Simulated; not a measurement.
## F on Ir(100): change of the work function

Aim: the work function of Ir(100) at several coverages of F (hollow site), and the dipole that each adsorbate carries.

Program: an electronic-structure code. Level of theory: plane-wave DFT, PBE, built-in PAW, in the first sound run; inputs show where later runs differ. Results are calculated unless marked as measured.

Report form: the programs' logs are mostly left out.

### 1. The structure

The cell holds 4 atoms: 4 Ir. Its edges and angles: a = 2.715 Å, b = 2.715 Å, c = 23.760 Å, α = 90.0°, β = 90.0°, γ = 90.0°. Vacuum lies along c.

### 2. The clean slab

The bare slab comes first, as the zero from which every change is counted. The two lowest layers are held at bulk places and the upper ones relax. The dipole correction removes the false field that a one-sided slab makes across the periodic vacuum, so each face gets a flat vacuum level of its own.

Contents of input.yaml:

```yaml
crystal:
  lattice:
    - [2.7152900398, 0.0, 0.0]
    - [0.0, 2.7152900398, 0.0]
    - [0.0, 0.0, 23.76]
  atoms:
    - { symbol: Ir, position: [0.5, 0.5, 0.3787878788] }
    - { symbol: Ir, position: [0.0, 0.0, 0.4595959596] }
    - { symbol: Ir, position: [0.5, 0.5, 0.5404040404] }
    - { symbol: Ir, position: [0.0, 0.0, 0.6212121212] }
kpoints:
  mp_grid: { grid: [11, 11, 1] }
hamiltonian:
  xc: pbe
scf:
  occupations: { method: fermi_dirac, width: 0.1 }
  convergence: { dr2_threshold: 1.0e-08 }
efield:
  axis: 3
  dipole_correction: true
  ramp_position: 0.97
  ramp_width: 0.06
relax:
  f_tol: 0.02
  max_steps: 60
  constraints: [{ sites: [0, 1] }]
output:
  write_potential: true
  write_density: true
  volumetric_format: npy
```

On the command line:

```
$ dft run input.yaml --threads 4 --pin off --max-ram 12288MiB --backend cpu --events-out ev --progress --plain --runs-dir out
```

The job ended after 16 s (4 threads of Arm Neoverse V2, shared host; peak memory 0.48 GiB).

Relaxation path:

```csv
step,energy less that of the first step (eV),largest force component (eV/Å)
1,0.0000,0.8575
2,-0.0087,0.6937
3,-0.0251,0.0340
4,-0.0250,0.0285
5,-0.0252,0.0003
```

Relaxation step 4 was tried and not accepted.

Forces are held to the 8 operations that the run works with; a distortion that breaks them can't arise in this run.

The atoms that moved most (Å):

```csv
atom,dx,dy,dz,length
Ir3,0.000,0.000,0.048,0.048
Ir4,0.000,0.000,-0.017,0.017
```

Final coordinates:

```xyz
4
Lattice="2.7153 0.0000 0.0000 0.0000 2.7153 0.0000 0.0000 0.0000 23.7600" Properties=species:S:1:pos:R:3
Ir    1.3576    1.3576    9.0000
Ir    0.0000    0.0000   10.9200
Ir    1.3576    1.3576   12.8876
Ir    0.0000    0.0000   14.7435
```

Numbers from this step:

* energy at zero smearing: -47738.4925 eV
* work function, upper face: 5.562 eV
* dipole along the normal: 4.34e-4 e·Å

Running mean over 1.92 Å of the planar mean; the ramp of the sawtooth is left out. The electron's electrostatic potential energy less the Fermi level by z:

```csv
z (Å),electron's electrostatic potential energy less the Fermi level (eV)
3,5.57
4,5.57
5,5.57
6,5.52
7,4.75
8,-3.50
9,-12.3
10,-13.2
11,-13.3
12,-13.0
13,-13.7
14,-13.9
15,-11.5
16,-0.288
17,5.14
18,5.53
19,5.56
20,5.56
```

The relaxation took 5 steps and lowered the energy by 0.025 eV; the largest force on the free atoms ends at 3.1e-4 eV/Å.

The work function of the upper face is 5.56 eV.

### 3. The covered slab, k-mesh 6×6×1, coverage 0.25 ML

System of this step: Ir16F (F/Ir(100)). The cell holds 17 atoms: 16 Ir and 1 F. Cell: a = 5.431 Å, b = 5.431 Å, c = 24.243 Å, α = 90.0°, β = 90.0°, γ = 90.0°. Vacuum lies along c.

The clean slab as it ended is repeated in the plane and the adsorbate is set on one face; the cell's size fixes the coverage, and the k-mesh shrinks with it to keep the sampling density about even. Adsorbate and upper layers relax, since the dipole depends on the height.

Contents of input.yaml:

```yaml
crystal:
  lattice:
    - [5.4305800796, 0.0, 0.0]
    - [0.0, 5.4305800796, 0.0]
    - [0.0, 0.0, 24.2434852238]
  atoms:
    - { symbol: Ir, position: [0.25, 0.25, 0.3712337528] }
    - { symbol: Ir, position: [0.0, 0.0, 0.4504302867] }
    - { symbol: Ir, position: [0.25, 0.25, 0.5315890833] }
    - { symbol: Ir, position: [0.0, 0.0, 0.6081421498] }
    - { symbol: Ir, position: [0.25, 0.75, 0.3712337528] }
    - { symbol: Ir, position: [0.0, 0.5, 0.4504302867] }
    - { symbol: Ir, position: [0.25, 0.75, 0.5315890833] }
    - { symbol: Ir, position: [0.0, 0.5, 0.6081421498] }
    - { symbol: Ir, position: [0.75, 0.25, 0.3712337528] }
    - { symbol: Ir, position: [0.5, 0.0, 0.4504302867] }
    - { symbol: Ir, position: [0.75, 0.25, 0.5315890833] }
    - { symbol: Ir, position: [0.5, 0.0, 0.6081421498] }
    - { symbol: Ir, position: [0.75, 0.75, 0.3712337528] }
    - { symbol: Ir, position: [0.5, 0.5, 0.4504302867] }
    - { symbol: Ir, position: [0.75, 0.75, 0.5315890833] }
    - { symbol: Ir, position: [0.5, 0.5, 0.6081421498] }
    - { symbol: F, position: [0.25, 0.25, 0.6287662472] }
kpoints:
  mp_grid: { grid: [6, 6, 1] }
hamiltonian:
  xc: pbe
scf:
  occupations: { method: fermi_dirac, width: 0.1 }
  convergence: { dr2_threshold: 1.0e-08 }
efield:
  axis: 3
  dipole_correction: true
  ramp_position: 0.97
  ramp_width: 0.06
relax:
  f_tol: 0.02
  max_steps: 60
  constraints: [{ sites: [0, 1, 4, 5, 8, 9, 12, 13] }]
output:
  bader: true
  dos: { projected: true, e_range: [-8, 4] }
  write_potential: true
  write_density: true
  volumetric_format: npy
  elf: true
```

Wall time 4.3 min (4 threads); peak memory 3 GiB.

This run has no spin polarisation although its electron count is odd.

Relaxation path:

```csv
step,energy less that of the first step (eV),largest force component (eV/Å)
1,0.0000,8.8736
2,-2.4155,5.6697
3,-3.4569,3.8522
4,-4.1036,2.3908
5,-4.4799,1.1843
6,-4.6281,0.3370
7,-4.6400,0.0176
```

Forces are held to the 8 operations that the run works with; a distortion that breaks them can't arise in this run.

The atoms that moved most (Å):

```csv
atom,dx,dy,dz,length
F17,0.000,0.000,1.051,1.051
Ir15,0.000,0.000,0.054,0.054
Ir7,0.000,0.000,-0.029,0.029
Ir11,0.000,0.000,-0.029,0.029
Ir16,0.016,0.016,-0.002,0.022
Ir8,-0.016,0.016,-0.002,0.022
Ir12,0.016,-0.016,-0.002,0.022
Ir4,-0.016,-0.016,-0.002,0.022
```

The relaxed structure:

```xyz
17
Lattice="5.4306 0.0000 0.0000 0.0000 5.4306 0.0000 0.0000 0.0000 24.2435" Properties=species:S:1:pos:R:3
Ir    1.3576    1.3576    9.0000
Ir    0.0000    0.0000   10.9200
Ir    1.3576    1.3576   12.8788
Ir   -0.0156   -0.0156   14.7412
Ir    1.3576    4.0729    9.0000
Ir    0.0000    2.7153   10.9200
Ir    1.3576    4.0729   12.8583
Ir   -0.0156    2.7308   14.7412
Ir    4.0729    1.3576    9.0000
Ir    2.7153    0.0000   10.9200
Ir    4.0729    1.3576   12.8583
Ir    2.7308   -0.0156   14.7412
Ir    4.0729    4.0729    9.0000
Ir    2.7153    2.7153   10.9200
Ir    4.0729    4.0729   12.9415
Ir    2.7308    2.7308   14.7412
F     1.3576    1.3576   16.2943
```

Numbers from this step:

| Property | Result |
| --- | --- |
| energy at zero smearing | -191761.4987 eV |
| work function, upper face | 5.938 eV |
| work function, lower face | 5.554 eV |
| dipole along the normal | -0.06265 e·Å |
| step between the vacuum levels | 0.3844 eV |

Running mean over 1.92 Å of the planar mean; the ramp of the sawtooth is left out. The electron's electrostatic potential energy less the Fermi level by z:

```csv
z (Å),electron's electrostatic potential energy less the Fermi level (eV)
3,5.55
4,5.55
5,5.55
6,5.50
7,4.74
8,-3.51
9,-12.3
10,-13.2
11,-13.3
12,-13.0
13,-13.7
14,-14.0
15,-11.8
16,-1.37
17,4.57
18,5.88
19,5.94
20,5.94
21,5.94
```

The density of states has structure finer than the step of the table below, so its rows give means over 0.25 eV, whole bins alone (the curve runs from -8 to 1.98 eV). Peaks (eV: height): -5.200: 38.3, -3.520: 33.6, -3.400: 59.3, -3.280: 40.1, -3.070: 41.1, -2.050: 37.1, 0.990: 34.7.

The density of states by energy, zero at the Fermi level; means over each step:

```csv
energy (eV),density of states (states/eV a cell)
-7.75,3.23
-7.50,7.62
-7.25,11.3
-7.00,10.3
-6.75,17.4
-6.50,16.6
-6.25,19.7
-6.00,18.3
-5.75,15.3
-5.50,16.1
-5.25,22.7
-5.00,16.3
-4.75,18.7
-4.50,22.9
-4.25,16.9
-4.00,18.1
-3.75,18.4
-3.50,27.1
-3.25,24.7
-3.00,22.6
-2.75,19.7
-2.50,11.7
-2.25,21.5
-2.00,23.8
-1.75,19.1
-1.50,19.2
-1.25,20.6
-1.00,20.5
-0.75,23.8
-0.50,19.2
-0.25,20.5
0.00,26.1
0.25,20.2
0.50,20.1
0.75,21.6
1.00,23.0
1.25,12.9
1.50,8.90
1.75,4.45
```

Projected DOS per atom over height of the atomic layer and energy from the Fermi level. Layers: Ir4 Ir4 Ir4 Ir4 F from below.

Values in states/eV, 22 rows by 5 columns, each cell a mean:
```
0.35 0.23 0.21 0.29 0.05
0.64 0.74 0.70 0.72 0.10
1.25 1.53 1.52 1.26 0.15
1.16 1.05 1.18 1.30 0.28
1.88 1.11 1.16 1.75 0.31
1.68 0.96 0.80 1.40 0.23
1.72 1.01 0.84 1.61 0.20
1.34 1.03 0.93 1.54 0.26
2.05 1.07 0.85 1.47 0.19
1.64 0.85 0.70 1.34 0.15
1.35 0.64 0.73 1.44 0.34
1.60 1.77 1.87 1.57 0.38
1.12 1.25 1.36 1.24 0.72
0.88 1.18 1.15 0.80 0.98
1.16 1.17 1.21 0.94 2.98
0.83 1.06 0.93 0.93 3.18
0.83 1.15 0.98 0.91 0.91
0.87 1.49 1.19 0.81 0.61
0.57 1.27 1.61 0.86 0.51
0.29 1.07 1.43 0.61 0.28
0.25 0.79 0.97 0.41 0.14
0.11 0.31 0.34 0.15 0.03
```
Columns: height of the atomic layer (Å) from 9 to 16.3 (not evenly spaced); rows upwards: energy from the Fermi level (eV) from -7.96 to 1.95.

ELF in the ca plane at fractional y = 0.250, with atoms of Ir and F within 0.2 Å of it. It is the smooth field of the valence electrons, not physical close to the nuclei.

Ten even steps from '0' (0.00) to '9' (0.81), each cell a mean:
```
23444333334333333333443100000000000000000000
22357643333334675333333210000000000000000000
23587774222236777532222110000000000000000000
23685674211237757632222110000000000000000000
23478753322335787433332210000000000000000000
23345433333333453333443200000000000000000000
23444333344333343333443100000000000000000000
23444333334333333333331234210000000000000000
23357643333333675333212799741000000000000000
23587774222236777532115989962000000000000000
23685674211237757632116969973000000000000000
23478753322335787433214899852000000000000000
23345433333333453333321467521000000000000000
23444333344333343333432111100000000000000000
```
Columns run along c (16.0 Å, from fractional 0.31 to 0.97 of the cell), rows up along a (5.4 Å). Atoms in or near the plane, at fractional coordinates: Ir at (0.37, 0.25), Ir at (0.53, 0.25), Ir at (0.37, 0.75), Ir at (0.53, 0.75), F at (0.67, 0.25).

Valence density in the ca plane at fractional y = 0.250, with atoms of Ir and F within 0.2 Å of it. It is the smooth field of the valence electrons, not physical close to the nuclei.

Ten steps, logarithmic in the rise over the least value, from '0' (0 e/Å³) to '9' (12 e/Å³), each cell a mean:
```
01234432233223343323322100000000000000000000
02367753222235676432221100000000000000000000
12589974222247898632211000000000000000000000
12689974222247998632111000000000000000000000
02478864222236887532211000000000000000000000
01345543222233554322221100000000000000000000
01233322233322333223322100000000000000000000
01234432233223343323322221000000000000000000
02367753222234676432222454210000000000000000
12589974222237898632124798520000000000000000
12689974222247998632124899520000000000000000
12478864222236887532223576410000000000000000
01345543222233554322222233100000000000000000
01233322233322333223322110000000000000000000
```
Columns run along c (16.0 Å, from fractional 0.31 to 0.97 of the cell), rows up along a (5.4 Å). Atoms in or near the plane, at fractional coordinates: Ir at (0.37, 0.25), Ir at (0.53, 0.25), Ir at (0.37, 0.75), Ir at (0.53, 0.75), F at (0.67, 0.25).

Electrostatic potential energy in the ca plane at fractional y = 0.250, with atoms of Ir and F within 0.2 Å of it. With pseudopotentials it is smooth inside the atoms' cores, unlike the true potential.

Ten even steps from '0' (-62 eV) to '9' (10 eV), each cell a mean:
```
99987889988998878899899999999999999999999999
99753368999986324789999999999999999999999999
98510037999973000589999999999999999999999999
98500027999972000489999999999999999999999999
99620148999984102689999999999999999999999999
99875678999987656899999999999999999999999999
99998899988999888998889999999999999999999999
99987889988998878899899999999999999999999999
99753368999986324789999878999999999999999999
98510037999983000489999534899999999999999999
98500027999972000489998423799999999999999999
99620148999985102689999746999999999999999999
99875678999988656899999999999999999999999999
99998899988999888998889999999999999999999999
```
Columns run along c (16.0 Å, from fractional 0.31 to 0.97 of the cell; values clipped at the 3rd and 97th percentile), rows up along a (5.4 Å). Atoms in or near the plane, at fractional coordinates: Ir at (0.37, 0.25), Ir at (0.53, 0.25), Ir at (0.37, 0.75), Ir at (0.53, 0.75), F at (0.67, 0.25).

The relaxation took 7 steps and lowered the energy by 4.6 eV; the largest force on the free atoms ends at 0.018 eV/Å.

By hand: a sheet of dipoles makes a step −p/(ε₀A) in the electron's potential. With e/ε₀ = 180.95 V·Å, p = -0.06265 e·Å and A = 29.49 Å², that is −180.95 × (-0.06265) / 29.49 = +0.384 eV, and the two vacuum levels of the run differ by +0.384 eV.

The covered face has 5.94 eV, +0.38 eV against the clean one; the bare back face has moved by -0.02 eV, a measure of how thin the slab is.

### 4. The covered slab, k-mesh 6×6×1, coverage 0.5 ML

System of this step: Ir8F (F/Ir(100)). The cell holds 18 atoms: 16 Ir and 2 F. Cell: a = 5.431 Å, b = 5.431 Å, c = 24.243 Å, α = 90.0°, β = 90.0°, γ = 90.0°. Vacuum lies along c.

Another coverage, to see how the dipoles act on each other as their distance changes.

input.yaml: that of step 3 with these lines changed.

```diff
@@ -23,2 +23,3 @@
     - { symbol: F, position: [0.25, 0.25, 0.6287662472] }
+    - { symbol: F, position: [0.75, 0.75, 0.6287662472] }
 kpoints:
@@ -45,2 +46 @@
   volumetric_format: npy
-  elf: true
```

Elapsed: 4.5 min, on 4 threads; peak memory 3.1 GiB.

This run has no spin polarisation, although Ir can carry a moment.

Step by step:

```csv
step,energy less that of the first step (eV),largest force component (eV/Å)
1,0.0000,9.4208
2,-4.2246,7.7922
3,-7.4450,5.1204
4,-9.1133,2.6753
5,-9.8440,1.2538
6,-10.1704,0.2995
7,-10.1976,0.0133
```

Forces are held to the 16 operations that the run works with; a distortion that breaks them can't arise in this run.

The atoms that moved most (Å):

```csv
atom,dx,dy,dz,length
F18,0.000,0.000,1.063,1.063
F17,0.000,0.000,1.063,1.063
Ir7,0.000,0.000,-0.057,0.057
Ir11,0.000,0.000,-0.057,0.057
Ir3,0.000,0.000,0.039,0.039
Ir15,0.000,0.000,0.039,0.039
Ir16,0.000,0.000,-0.010,0.010
Ir4,0.000,0.000,-0.010,0.010
```

The relaxed structure:

```
Ir F
1.0
     5.43058    0.00000    0.00000
     0.00000    5.43058    0.00000
     0.00000    0.00000   24.24349
Ir F
16 2
Direct
  0.25000 0.25000 0.37123
  0.00000 0.00000 0.45043
  0.25000 0.25000 0.53319
  0.00000 0.00000 0.60773
  0.25000 0.75000 0.37123
  0.00000 0.50000 0.45043
  0.25000 0.75000 0.52923
  0.00000 0.50000 0.60773
  0.75000 0.25000 0.37123
  0.50000 0.00000 0.45043
  0.75000 0.25000 0.52923
  0.50000 0.00000 0.60773
  0.75000 0.75000 0.37123
  0.50000 0.50000 0.45043
  0.75000 0.75000 0.53319
  0.50000 0.50000 0.60773
  0.25000 0.25000 0.67261
  0.75000 0.75000 0.67261
```

Numbers from this step:

```
energy at zero smearing        : -192568.8407 eV
work function, upper face      : 6.442 eV
work function, lower face      : 5.544 eV
dipole along the normal        : -0.1463 e·Å
step between the vacuum levels : 0.8976 eV
```

The density of states has structure finer than the step of the table below, so its rows give means over 0.5 eV, whole bins alone (the curve runs from -8 to 1.98 eV). Peaks (eV: height): -5.26: 46.4, -5.08: 40.1, -4.57: 37.6, -3.46: 62.2, -3.28: 44.1, -3.07: 58.0, -2.11: 49.4.

The density of states by energy, zero at the Fermi level; means over each step:

energy (eV), density of states (states/eV a cell) and a bar from the least value:
```
     -7.5        9.1 
     -7.0       12.9 ######
     -6.5       18.1 ##############
     -6.0       17.5 #############
     -5.5       19.8 ################
     -5.0       19.5 ################
     -4.5       24.1 #######################
     -4.0       18.9 ###############
     -3.5       29.0 ##############################
     -3.0       22.9 #####################
     -2.5       15.2 #########
     -2.0       23.9 ######################
     -1.5       19.3 ################
     -1.0       19.2 ###############
     -0.5       20.2 #################
      0.0       25.1 ########################
      0.5       20.3 #################
      1.0       20.5 #################
      1.5        8.8
```

Projected DOS per atom over height of the atomic layer and energy from the Fermi level. Layers: Ir4 Ir4 Ir4 Ir4 F2 from below.

Ten even steps from '0' (0.04 states/eV) to '9' (2.88 states/eV), each cell a mean:
```
10000
12220
45540
33450
63461
52240
53240
43240
63240
63240
42241
55641
34443
34422
43439
23239
24334
24321
14531
03520
02310
01100
```
Columns: height of the atomic layer (Å) from 9 to 16.3 (not evenly spaced); rows upwards: energy from the Fermi level (eV) from -7.96 to 1.95.

The relaxation took 7 steps and lowered the energy by 10 eV; the largest force on the free atoms ends at 0.013 eV/Å.

The covered face has 6.44 eV, +0.88 eV against the clean one; the bare back face has moved by -0.03 eV, a measure of how thin the slab is.

### 5. Adsorbate added, k-mesh 11×11×1, coverage 1 ML

System of this step: Ir4F (F/Ir(100)). The cell holds 5 atoms: 4 Ir and 1 F. Its edges and angles: a = 2.715 Å, b = 2.715 Å, c = 24.243 Å, α = 90.0°, β = 90.0°, γ = 90.0°. Vacuum lies along c.

input.yaml, the sections that differ from step 4:

```yaml
crystal:
  lattice:
    - [2.7152900398, 0.0, 0.0]
    - [0.0, 2.7152900398, 0.0]
    - [0.0, 0.0, 24.2434852238]
  atoms:
    - { symbol: Ir, position: [0.5, 0.5, 0.3712337528] }
    - { symbol: Ir, position: [0.0, 0.0, 0.4504302867] }
    - { symbol: Ir, position: [0.5, 0.5, 0.5315890833] }
    - { symbol: Ir, position: [0.0, 0.0, 0.6081421498] }
    - { symbol: F, position: [0.5, 0.5, 0.6287662472] }
kpoints:
  mp_grid: { grid: [11, 11, 1] }
relax:
  f_tol: 0.02
  max_steps: 60
  constraints: [{ sites: [0, 1] }]
output:
  bader: true
  write_potential: true
  write_density: true
  volumetric_format: npy
# hamiltonian, scf, efield: as in step 4
```

Run time: 35 s. Hardware: 4 threads; peak memory 0.51 GiB.

The steps of the relaxation:

```csv
step,energy less that of the first step (eV),largest force component (eV/Å)
1,0.0000,9.6555
2,-2.5079,7.9120
3,-4.4027,4.3177
4,-4.9926,1.6122
5,-5.2577,1.0085
6,-5.3393,0.0504
7,-5.3395,0.0077
```

The run keeps the 8 symmetry operations that it works with, so distortions that break them were not tested.

The atoms that moved most (Å):

```csv
atom,dx,dy,dz,length
F5,0.000,0.000,0.979,0.979
Ir4,0.000,0.000,-0.024,0.024
```

The relaxed structure:

```xyz
5
Lattice="2.7153 0.0000 0.0000 0.0000 2.7153 0.0000 0.0000 0.0000 24.2435" Properties=species:S:1:pos:R:3
Ir    1.3576    1.3576    9.0000
Ir    0.0000    0.0000   10.9200
Ir    1.3576    1.3576   12.8893
Ir    0.0000    0.0000   14.7197
F     1.3576    1.3576   16.2226
```

The relaxation took 7 steps and lowered the energy by 5.3 eV; the largest force on the free atoms ends at 0.0077 eV/Å.

The covered face has 7.64 eV, +2.08 eV against the clean one; the bare back face has moved by +0.00 eV, a measure of how thin the slab is.

### 6. Work function against coverage

This step: plane-wave DFT, PBE, built-in PAW; work function against coverage.

The runs are now put side by side.

Numbers from this step:

* work function of the clean face: 5.562 eV
* largest change of the work function: 2.080 eV

Table of work function of the covered face by coverage:

```csv
coverage (adsorbates/nm²),work function of the covered face (eV)
0.00,5.56
3.39,5.94
6.78,6.44
13.56,7.64
```

The dipole per adsorbate comes from the change of the cell's dipole. Coverage, by row:

```csv
coverage (1/nm²),coverage (ML),work function (eV),change (eV),"dipole per adsorbate, positive end outwards (debye)",mean height of the added atoms over the highest substrate atom (Å)
3.391,0.25,5.938,0.376,-0.309,1.553
6.782,0.5,6.442,0.8795,-0.355,1.573
13.56,1,7.642,2.08,-0.407,1.503
```

(Continued in part 2 of 2.)

[Logs are printed without paths, hosts, clocks, repeated set-up lines and the standing remarks that a program may print on its own settings, such as how far it seeks lower states.]

[Hosts, paths, dates, database ids (printed as entryN), source tags and the programs' standing remarks are cut or masked in the printed files.]

[Maps of the electrostatic potential energy from the program leave out the sawtooth potential of an applied field or a dipole correction, so their vacuum need not be flat; planar profiles and work functions include it.]

[The density of states shown here was stored with 400 of the rows of the run's finer table, so its peaks can read low, often by over a quarter, or be missed, and its means over a window can be off by a tenth or more.]
